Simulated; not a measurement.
# Ga2S3 (Imm2): the gap under strain at three levels

Does the cheap functional get the change of gap under strain right for Ga2S3 (Imm2)?

Calculated with an electronic-structure code; a semilocal functional, HSE06 and G0W0, plane waves, PAW.

### 1. Set-up

It takes space group Imm2 (No. 44, orthorhombic). The conventional cell has a = 3.673 Å, b = 11.141 Å, c = 5.346 Å, α = 90.00°, β = 90.00°, γ = 90.00°. Nearest to Ga lie 4 S at 2.20 to 2.32 Å. Nearest to S lie 3 Ga at 2.31 to 2.32 Å. Nearest to S lie 2 Ga at 2.20 Å. Farther neighbours and most contacts between anions are not listed.

The cell is the Materials Project's (PBE, PBE+U or r2SCAN) relaxed one; the positions were relaxed with LDA.

### 2. Unstrained: LDA

This step: DFT, LDA, plane waves, PAW; PAW set soft_1.

input.yaml reads:

```yaml
crystal:
  lattice:
    - [-1.83633776, 5.57061928, 2.67305246]
    - [1.83633776, -5.57061928, 2.67305246]
    - [1.83633776, 5.57061928, -2.67305246]
  atoms:
    - { symbol: Ga, position: [0.1669690822, 0.0073710255, 0.1595980567] }
    - { symbol: Ga, position: [0.8477729688, 0.0073710255, 0.8404019433] }
    - { symbol: S, position: [0.9087421869, 0.2425240894, 0.6662180975] }
    - { symbol: S, position: [0.5763059919, 0.2425240894, 0.3337819025] }
    - { symbol: S, position: [0.2502087802, 0.2502087802, 0.0] }
kpoints:
  mp_grid: { grid: [8, 8, 8] }
  band_path:
    path:
      - [0.0, 0.0, 0.0]
      - [0.5, -0.5, 0.5]
      - [0.27716678, -0.27716678, 0.72283322]
      - [-0.27716678, 0.27716678, 0.27716678]
      - [0.30756361, 0.30756361, -0.30756361]
      - [0.69243639, -0.30756361, 0.30756361]
      - [0.0, 0.5, 0.0]
      - [0.25, 0.25, 0.25]
    npoints: 1
hamiltonian:
  xc: lda
  pseudopotentials: { kind: paw, paw: { folder: soft_1 }, xc_functional: pbe }
scf:
  occupations: { method: fermi_dirac, width: 0.02 }
  n_extra_bands: 5
output:
  eigenvalues: true
  write_density: true
  write_potential: true
  elf: true
  volumetric_format: npy
```

Run with:

```bash
$ dft run input.yaml --threads 3 --pin off --max-ram 92160MiB --backend cuda --events-out ev --progress --plain --runs-dir out --devices 1 --max-vram 13GiB
```

Numbers of over 12 decimals in the logs are rounded to 6 here.

Output:

```text
basis.fft_grid_basis auto: the FFT boxes are laid along the combinations [[1, 1, 0], [0, 1, 0], [0, 1, 1]] of the cell's own vectors, 5.346, 6.446 and 3.673 Å long. The dense box has 36×45×25 points. Along the cell's own vectors, as sized, it would have 45×45×45, 2.25 times as many. Of the 4 symmetry operations that the crystal satisfies within crystal.symmetry.tolerance (time reversal apart; of a slab, those that ke [...]
scf.n_extra_bands = 5 over 22 filled bands (N_el = 44.0): the run solves 27 bands
GPUs: using 1 of 1 available (devices: 1).
Engine: dft, x86_64-unknown-linux-gnu
Pseudopotentials: kind: paw
Pseudopotential: Ga, paw, valence charge 13, recommended cutoff 420 eV (normal), soft_1/Ga.paw
Pseudopotential: S, paw, valence charge 6, recommended cutoff 420 eV (normal), soft_1/S.paw
Functional definition: SPW92
  exchange = slater_x
  correlation = pw_c
device memory: the entry about to start is reckoned to put 4.1 GiB on a device that reports 63.1 GiB free (of which the cap on the GPU budget leaves the run 13.0 GiB)
GPU FFT provider: cuFFT
GPU libraries: cuBLAS 13.8.2, cuFFT 12.4.0, cuSOLVER 12.3.4
Crystal: 5 atoms, lattice volume = 109.376 Å³
Basis set: ecut = 420 eV, 2133 PW (Γ), FFT grids on a1+a2, a2, a2+a3
Bands: 27, of which v1, the nominal top of the filled ones, is band 22 counted from 1 (21 counted from 0)
Symmetry: 4 space group operations
Space group: Imm2 (ITA 44), of the structure as read, at distance tolerance 4.8e-5 Å
k-points: 95 of 512 (time reversal used)
Non-local potential: Ga, projectors of the file, l = 0: 2, l = 1: 2, l = 2: 3, l = 3: 1
Non-local potential: S, projectors of the file, l = 0: 2, l = 1: 2, l = 2: 1
PAW form: soft (Blöchl's): semilocal exchange-correlation on the pseudo side does not see the compensation charge
PAW frozen core: Ga, regenerated for the run's functional, and the local potential with it (the file was generated under x = pbe(κ = 0.804, μ = 0.219515), c = pbe(β = 0.066725))
PAW frozen core: S, regenerated for the run's functional, and the local potential with it (the file was generated under x = pbe(κ = 0.804, μ = 0.219515), c = pbe(β = 0.066725))
PAW one-centre angular grid: Ga, 590 points (default); XC on 64 Gauss nodes
PAW one-centre angular grid: S, 110 points (default); XC on 64 Gauss nodes
Initial density: superposition of atomic densities (chi_scale 0.1, normalization cell, long waves kept (reshape's long-wave potential 0.05 eV rms))
Initial wavefunctions: pseudopotential atomic-orbital guess
GPU buffer pool allocated for 40500 grid points (all kernels)
GPU transforms: local potential and band sums: pruned to the plane-wave sphere, on 36×45×25
Functional: x = slater, c = lda
SCF iter   1: F=—  HF=-10026.434647 eV  |F-HF|=—  |Δ(HF+E_count)|=         —  Δρ=4.82e-2  dr2=1.66e0  ethr=3.10e-3  ⟨swp⟩=7.5  Hψ=13080  notcnv=0
preconditioner: auto → Resta (q_TF=auto, 2.344 Å⁻¹)  ε∞=3.7  [insulator: Δε(μ)=1.695 eV  Ē_g=14.280 eV  σ=0.020 eV  W_gap=1.00  n_scr=20 (ndim 8)  ℏωp=23.6 eV  f_vac=0.000  D(μ)=0.00/eV (n_scr^D=0)  ε∞_Penn≈3.7]
SCF iter   2: F=—  HF=-10026.013611 eV  |F-HF|=—  |Δ(HF+E_count)|=   4.21e-1  Δρ=2.23e-2  dr2=3.98e-1  ethr=3.10e-3  ⟨swp⟩=3.0  Hψ=5787  notcnv=0  defer=95
SCF iter   3: F=—  HF=-10025.873119 eV  |F-HF|=—  |Δ(HF+E_count)|=   1.40e-1  Δρ=6.01e-3  dr2=3.22e-2  ethr=9.05e-4  ⟨swp⟩=2.2  Hψ=4895  notcnv=0  defer=95
SCF iter   4: F=—  HF=-10025.849547 eV  |F-HF|=—  |Δ(HF+E_count)|=   2.36e-2  Δρ=1.96e-3  dr2=4.26e-3  ethr=7.31e-5  ⟨swp⟩=3.0  Hψ=5276  notcnv=0  defer=95
SCF iter   5: F=—  HF=-10025.850123 eV  |F-HF|=—  |Δ(HF+E_count)|=   5.76e-4  Δρ=7.17e-4  dr2=6.57e-4  ethr=9.68e-6  ⟨swp⟩=2.0  Hψ=4567  notcnv=0  defer=95
SCF iter   6: F=—  HF=-10025.850074 eV  |F-HF|=—  |Δ(HF+E_count)|=   4.88e-5  Δρ=1.55e-4  dr2=3.94e-5  ethr=1.49e-6  ⟨swp⟩=2.8  Hψ=4324  notcnv=0  defer=95
SCF iter   7: F=—  HF=-10025.850211 eV  |F-HF|=—  |Δ(HF+E_count)|=   1.36e-4  Δρ=6.15e-5  dr2=4.69e-6  ethr=8.96e-8  ⟨swp⟩=2.8  Hψ=4723  notcnv=0  defer=95
SCF iter   8: F=—  HF=-10025.850210 eV  |F-HF|=—  |Δ(HF+E_count)|=   3.55e-7  Δρ=1.79e-5  dr2=4.78e-7  ethr=1.07e-8  ⟨swp⟩=2.1  Hψ=3532  notcnv=0  defer=95
SCF iter   9: F=-10025.850211 eV  HF=-10025.850211 eV  |F-HF|=1.15e-8  |Δ(HF+E_count)|=   1.37e-7  Δρ=4.93e-6  dr2=3.45e-8  ethr=2.27e-10  ⟨swp⟩=10.2  Hψ=9480  notcnv=0
SCF 1 converged in 9 iterations: F = -10025.850211 eV  dr2 = 3.45e-8
[...]
device memory: the entry about to start is reckoned to put 1.3 GiB on a device that reports 55.4 GiB free (of which the cap on the GPU budget leaves the run 13.0 GiB)
NSCF: frozen V_eff on 8 k-points
SCF converged after 9 iterations
Free energy (F): -10025.850211 eV
Harris-Foulkes:  -10025.850211 eV  (|F-HF|=1.15e-8)
Internal energy: -10025.850211 eV  (E = F + TS)
E sigma→0 (E₀):  -10025.850211 eV
Fermi energy:    6.151386 eV
--- Per-component energies (eV) ---
  E_band       = -201.204488
  E_kinetic    = 540.600374
  E_local      = -4068.338939  (includes V_loc(G=0)·N_el)
  E_nonlocal   = -72.994587
  E_hartree    = 2308.632743
  E_xc         = -388.921196
  E_vxc        = -359.461425  (∫ρ·V_xc dr)
  E_paw        = -5565.977446  (= ΣΔE_a)
  E_vpaw       = -858.276245  (= ΣTr[D̂ρ^β])
  E_aug_tail   = -0.000424  (compensation charges beyond the density's cutoff)
  E_ewald      = -2782.767292
  E_core_change = 3.916556  (= ΣΔE_core)
  E_smearing   = -0.000000  (= −TS)
  E_closure    = -0.000000  (closes the sum)
  Σ components = -10025.850211   (vs F -10025.850211, Δ=0.00e0)
--- Band table (eV; the first three rows and the last of 95) ---
  k-point 0: bands = [... 18 lower, 3.2711, 4.4045, 4.4906, 5.3773, 6.7708, 7.9122, 9.4792, 10.5076, ... 1 higher]
  k-point 1: bands = [... 18 lower, 2.7700, 4.2528, 4.2918, 4.9097, 7.4846, 8.7078, 9.8479, 10.2090, ... 1 higher]
  k-point 2: bands = [... 18 lower, 2.5435, 3.6265, 3.9091, 4.3269, 8.2016, 9.1590, 9.5084, 9.7081, ... 1 higher]
  k-point 94: bands = [... 18 lower, 3.2789, 3.4844, 3.5292, 5.5109, 7.4944, 7.7406, 7.8353, 10.2195, ... 1 higher]
```

Elapsed: 11 s, on 1 × NVIDIA H100 80GB HBM3 (shared by 6 runs) with 3 threads of AMD EPYC 7R13 (Zen 3), shared host; peak memory 0.96 GiB.

Reading the cycles: dr2 is the Hartree energy of the density residual (eV), the measure of convergence; HF is the Harris–Foulkes estimate of the energy, which meets the free energy F at convergence.

This step gave:

```
gap                  : 1.260 eV
valence top at       : X
conduction bottom at : Γ
least direct gap     : 1.393 eV
```

The gap is indirect, with the least direct gap 0.13 eV higher.

### 3. Unstrained: G0W0

Now the one-shot GW correction: screening in the RPA, then the self-energy of the levels asked for. This step takes PAW set soft_1 files.

This step: G0W0 on LDA, plane waves, PAW; PAW set soft_1.

input.yaml, the sections that differ from step 2:

```yaml
kpoints:
  mp_grid: { grid: [6, 6, 6] }
scf:
  occupations: { method: fixed }
gw:
  n_empty_bands: 411
  ecut_chi: 140
  qp_bands: [v2, c2]
  qp_kpoints: band_edges
  screening: { model: contour_deformation }
# crystal, hamiltonian: as in step 2
# output: removed
```

Output:

```text
GPUs: using 1 of 1 available (devices: 1).
[...]
GPU FFT provider: cuFFT
GPU libraries: cuBLAS 13.8.2, cuFFT 12.4.0, cuSOLVER 12.3.4
Crystal: 5 atoms, lattice volume = 109.376 Å³
Basis set: ecut = 420 eV, 2133 PW (Γ)
Bands: 27, of which v1, the nominal top of the filled ones, is band 22 counted from 1 (21 counted from 0)
Symmetry: 4 space group operations
[...]
k-points: 46 of 216 (time reversal used)
[...]
GPU buffer pool allocated for 91125 grid points (all kernels)
[...]
SCF iter   1: F=—  HF=-10026.433194 eV  |F-HF|=—  |Δ(HF+E_count)|=         —  Δρ=4.82e-2  dr2=1.66e0  ethr=3.10e-3  ⟨swp⟩=5.0  Hψ=5016  notcnv=0  defer=129
[...]
SCF iter   9: F=-10025.847994 eV  HF=-10025.847994 eV  |F-HF|=1.47e-8  |Δ(HF+E_count)|=   1.31e-7  Δρ=4.90e-6  dr2=3.70e-8  ethr=2.27e-10  ⟨swp⟩=11.1  Hψ=5997  notcnv=0
SCF 1 converged in 9 iterations: F = -10025.847994 eV  dr2 = 3.70e-8
[...]
NSCF: frozen V_eff on 46 k-points, pencils in batches of 32, up to order 108
[...]
NSCF: frozen V_eff on 46 k-points
G₀W₀ screening: q 1/46
[... further progress lines ...]
[...]
SCF converged after 9 iterations
Free energy (F): -10025.847994 eV
[...]
Internal energy: -10025.847994 eV  (E = F + TS)
E sigma→0 (E₀):  -10025.847994 eV
Fermi energy:    5.511301 eV
[...]
--- Band table (eV; the first three rows and the last of 46) ---
  k-point 0: bands = [... 18 lower, 3.2719, 4.4050, 4.4909, 5.3777, 6.7709, 7.9122, 9.4793, 10.5079, ... 1 higher]
  k-point 1: bands = [... 18 lower, 2.5867, 4.0708, 4.1995, 4.6923, 7.7964, 9.1258, 9.7986, 10.2429, ... 1 higher]
  k-point 2: bands = [... 18 lower, 2.7661, 3.2426, 3.5351, 4.0459, 8.2210, 8.4965, 8.9879, 9.5535, ... 1 higher]
  k-point 45: bands = [... 18 lower, 3.2790, 3.4848, 3.5301, 5.5113, 7.4944, 7.7406, 7.8355, 10.2197, ... 1 higher]
--- G₀W₀: contour deformation, 7 samples at zero and on the imaginary axis and 2 off it, 216 q-points, 411 empty bands' worth ---
  eigenvalues of the whole cell's RPA ε∞ on this k-mesh (on a slab, of 1 + 4πα/V) = 5.7439, 6.0369, 6.3303; static W/v taken at q = 0 is 0.164137
  gw.qp_kpoints: band_edges: 21 of 46 stored k-points solved, in 1 pass; an edge of the gap read off the rows below is read off those points alone
    valence top: of the k-points left out ik 43 came nearest to being solved in a further pass, in band 22 (counted from 1, as in the quasiparticle table): it holds the edge there only if its correction is more favourable than any solved in that band by at least 0.563 eV; those differ by 0.042 eV
    conduction bottom: of the k-points left out ik 4 came nearest to being solved in a further pass, in band 23 (counted from 1, as in the quasiparticle table): it holds the edge there only if its correction is more favourable than any solved in that band by at least 0.823 eV; those differ by 0.286 eV
    ik  band        ε_KS         Σx   Σc(E_QP)       V_xc       Z   E_QP_lin       E_QP  E_QP is
     0    21      4.4909   -19.0385     1.8156   -16.5542  0.7541     3.8154     3.8223  root
     0    22      5.3777   -18.6055     2.1370   -15.7350  0.7442     4.6344     4.6442  root
     0    23      6.7709   -10.3307    -3.8125   -14.8039  0.7868     7.4364     7.4317  root
     0    24      7.9122    -8.2711    -4.2317   -13.1647  0.7887     8.5802     8.5741  root
     3    21      3.3788   -17.9899     2.4110   -14.8428  0.7393     2.6314     2.6429  root
     3    22      3.6334   -17.5911     2.4990   -14.3540  0.7289     2.8782     2.8953  root
     3    23      7.7309    -6.7600    -3.8273   -11.0707  0.8012     8.2170     8.2142  root
     3    24      7.8659    -9.0874    -4.0561   -13.8638  0.7836     8.5932     8.5862  root
[...]
45    21      3.5301   -19.1706     1.8786   -16.6478  0.7583     2.8799     2.8860  root
    45    22      5.5113   -18.7627     2.1740   -15.8445  0.7440     4.7571     4.7672  root
    45    23      7.4944    -7.4078    -3.9988   -11.9719  0.7974     8.0637     8.0597  root
    45    24      7.7406   -10.6359    -4.2461   -15.6452  0.7753     8.5121     8.5037  root
```

It took 3.5 min on 1 × NVIDIA H100 80GB HBM3 (shared by 6 runs) with 3 threads; peak memory 3.3 GiB.

This step gave:

```
bands summed                                 : 433
RPA ε∞ on this mesh (eigenvalues)            : 5.744, 6.037, 6.330
plane waves in the screening matrix          : 409
q-points in the mesh                         : 216
G0W0 gap on the mesh                         : 2.665 eV
k of the valence top                         : -0.5, -0.5, -0.5
k of the conduction bottom                   : 0, 0, 0
starting gap on the mesh                     : 1.260 eV
Z at the valence top                         : 0.7440
Z at the conduction bottom                   : 0.7868
least direct G0W0 gap on the computed points : 2.787 eV
```

The gap on the mesh goes from 1.26 eV to 2.66 eV, a correction of +1.40 eV. Between the two edge states, bare exchange in place of the xc potential would open the gap by 7.39 eV, and correlation takes back 5.99 eV.

### 4. Unstrained: HSE06

The screened hybrid is the usual rung above semilocal functionals: a quarter of exact exchange, cut off beyond a few ångström.

This step: DFT, HSE06, plane waves, PAW; PAW set soft_1.

input.yaml, as its differences from that of step 3:

```diff
@@ -12,13 +12,21 @@
 kpoints:
-  mp_grid: { grid: [6, 6, 6] }
+  mp_grid: { grid: [4, 4, 4] }
+  band_path:
+    path:
+      - [0.0, 0.0, 0.0]
+      - [0.5, -0.5, 0.5]
+      - [0.27716678, -0.27716678, 0.72283322]
+      - [-0.27716678, 0.27716678, 0.27716678]
+      - [0.30756361, 0.30756361, -0.30756361]
+      - [0.69243639, -0.30756361, 0.30756361]
+      - [0.0, 0.5, 0.0]
+      - [0.25, 0.25, 0.25]
+    npoints: 1
 hamiltonian:
-  xc: lda
-  pseudopotentials: { kind: paw, paw: { folder: soft_1 }, xc_functional: pbe }
+  xc: hse06
+  pseudopotentials: { kind: paw, paw: { folder: soft_1 } }
 scf:
   occupations: { method: fixed }
-gw:
-  n_empty_bands: 411
-  ecut_chi: 140
-  qp_bands: [v2, c2]
-  qp_kpoints: band_edges
-  screening: { model: contour_deformation }
+  n_extra_bands: 5
+output:
+  eigenvalues: true
```

Output:

```text
[...]
GPUs: using 1 of 1 available (devices: 1).
[...]
davidson cushion auto → on  (no smearing: the cushion is to keep the highest requested band from converging to the state above it; pin scf.eigensolver.cushion to override)
[...]
GPU FFT provider: cuFFT
GPU libraries: cuBLAS 13.8.2, cuFFT 12.4.0, cuSOLVER 12.3.4
Crystal: 5 atoms, lattice volume = 109.376 Å³
Basis set: ecut = 420 eV, 2133 PW (Γ), FFT grids on a1+a2, a2+a3, a3
Bands: 27, of which v1, the nominal top of the filled ones, is band 22 counted from 1 (21 counted from 0)
Symmetry: 4 space group operations
[...]
k-points: 18 of 64 (time reversal used)
[...]
GPU buffer pool allocated for 40500 grid points (all kernels)
[...]
SCF iter   1: F=—  HF=-10275.892124 eV  |F-HF|=—  |Δ(HF+E_count)|=         —  Δρ=5.12e-2  dr2=1.72e0  ethr=1.00e-1  ⟨swp⟩=5.1  Hψ=1544  notcnv=0
[...]
SCF iter   6: F=-10275.501703 eV  HF=-10275.501693 eV  |F-HF|=1.09e-5  |Δ(HF+E_count)|=   1.05e-4  Δρ=2.09e-4  dr2=2.90e-5  ethr=7.04e-7  ⟨swp⟩=4.0  Hψ=1578  notcnv=0
SCF 1 stopped early in 6 iterations: F = -10275.501703 eV  dr2 = 2.90e-5
[...]
GPU FFT provider: cuFFT
GPU libraries: cuBLAS 13.8.2, cuFFT 12.4.0, cuSOLVER 12.3.4
[...]
GPU buffer pool allocated for 40500 grid points (all kernels)
[...]
Exchange kernel: α = 0.2500, screened, ω = 0.2079 Å⁻¹, Wigner–Seitz truncation, v(0) = 1039.1616 eV·Å³, q-mesh 4×4×4, nearest image of the exchange supercell L = 14.69 Å, pair-density grid 36×24×40, without the augmentation charges, whose exchange is taken in its separable form by FFT convolution over the k-point mesh (the finest that the files' search goes to), smooth part of the exact exchange by density-matrix convolution in up to 3.15 GiB of GPU memory as planned if the GPU has room (build and FFT work areas not counted)
Frozen-core exchange: fock
SCF iter   1: F=—  HF=-10278.360092 eV  |F-HF|=—  |Δ(HF+E_count)|=         —  Δρ=1.25e-2  dr2=7.20e-2  ethr=6.60e-7  ⟨swp⟩=9.1  Hψ=3387  notcnv=0
[...]
SCF iter   6: F=-10278.346533 eV  HF=-10278.346535 eV  |F-HF|=1.15e-6  |Δ(HF+E_count)|=   2.64e-5  Δρ=2.88e-5  dr2=5.63e-6  ethr=2.18e-7  ⟨swp⟩=3.0  Hψ=1254  notcnv=0
SCF 2 stopped early in 6 iterations: F = -10278.346533 eV  dr2 = 5.63e-6
hybrid outer 1: dexx = +2.067e-2 eV, tail = 7.88e-5 eV
GPU FFT provider: cuFFT
GPU libraries: cuBLAS 13.8.2, cuFFT 12.4.0, cuSOLVER 12.3.4
GPU buffer pool allocated for 40500 grid points (all kernels)
[...]
Frozen-core exchange: fock
SCF iter   1: F=—  HF=-10278.346007 eV  |F-HF|=—  |Δ(HF+E_count)|=         —  Δρ=4.23e-5  dr2=3.33e-6  ethr=8.96e-7  ⟨swp⟩=3.0  Hψ=1187  notcnv=0
[...]
SCF iter   4: F=-10278.346009 eV  HF=-10278.346009 eV  |F-HF|=5.07e-9  |Δ(HF+E_count)|=   5.33e-8  Δρ=2.40e-6  dr2=1.11e-8  ethr=3.66e-10  ⟨swp⟩=3.0  Hψ=1290  notcnv=0
SCF 3 converged in 4 iterations: F = -10278.346009 eV  dr2 = 1.11e-8
hybrid outer 2: dexx = +2.031e-6 eV, tail = 7.40e-8 eV, Δε = 2.23e-3 eV (about 8.02e-5 eV left of the loop's levels)
[...]
hybrid SCF converged: 2 outer / 10 inner (+6 warm-up), last move |dexx| = 2.03e-6 eV, tail = 7.40e-8 eV
Stability not checked: this state was not tested for a lower state beside it, because the functional holds exact exchange (a hybrid, or Hartree-Fock), whose exchange loop this test does not read (fock_operator; see scf.lower_state_search)
Free energy (F): -10278.346009 eV
Frozen-core exchange: fock
[...]
Internal energy: -10278.346009 eV  (E = F + TS)
E sigma→0 (E₀):  -10278.346009 eV
Fermi energy:    5.074896 eV
[...]
--- Band table (eV; the first three rows and the last of 18) ---
  k-point 0: bands = [... 18 lower, 2.7824, 3.9672, 4.0818, 4.9459, 7.6900, 8.7379, 10.3519, 11.4415, ... 1 higher]
  k-point 1: bands = [... 18 lower, 2.0228, 3.1796, 3.4585, 3.8663, 9.1382, 9.9986, 10.4853, 10.5436, ... 1 higher]
  k-point 2: bands = [... 18 lower, 2.4128, 2.5080, 2.8342, 3.1302, 8.4621, 8.7330, 9.6318, 10.1820, ... 1 higher]
  k-point 17: bands = [... 18 lower, 2.8426, 3.0173, 3.0713, 5.0749, 8.2616, 8.6708, 8.6827, 11.1528, ... 1 higher]
```

It took 37 s on 1 × NVIDIA H100 80GB HBM3 (shared by 6 runs) with 3 threads; peak memory 1.6 GiB; 42 s of CPU time.

Numbers from this step:

| Property | Result |
| --- | --- |
| gap | 2.615 eV |
| valence top at | X |
| conduction bottom at | Γ |
| least direct gap | 2.744 eV |
| exact-exchange fraction | 0.25 |

The gap stands +1.36 eV against LDA.

[end of part 1 of 3]

[Paths, hosts, dates, memory and timing lines, banners, echoed tables and standing remarks are left out of the program output.]

[Logs are printed without paths, hosts, clocks, repeated set-up lines and the standing remarks that a program may print on its own settings, such as how far it seeks lower states.]

[Runs of the session that timed out or met a known fault of the program may be left out.]

[Cells called generated may have been cut or substituted from an entry of the Crystallography Open Database or the Materials Project.]

[Hosts, paths, dates, database ids (printed as entryN), source tags and the programs' standing remarks are cut or masked in the printed files.]
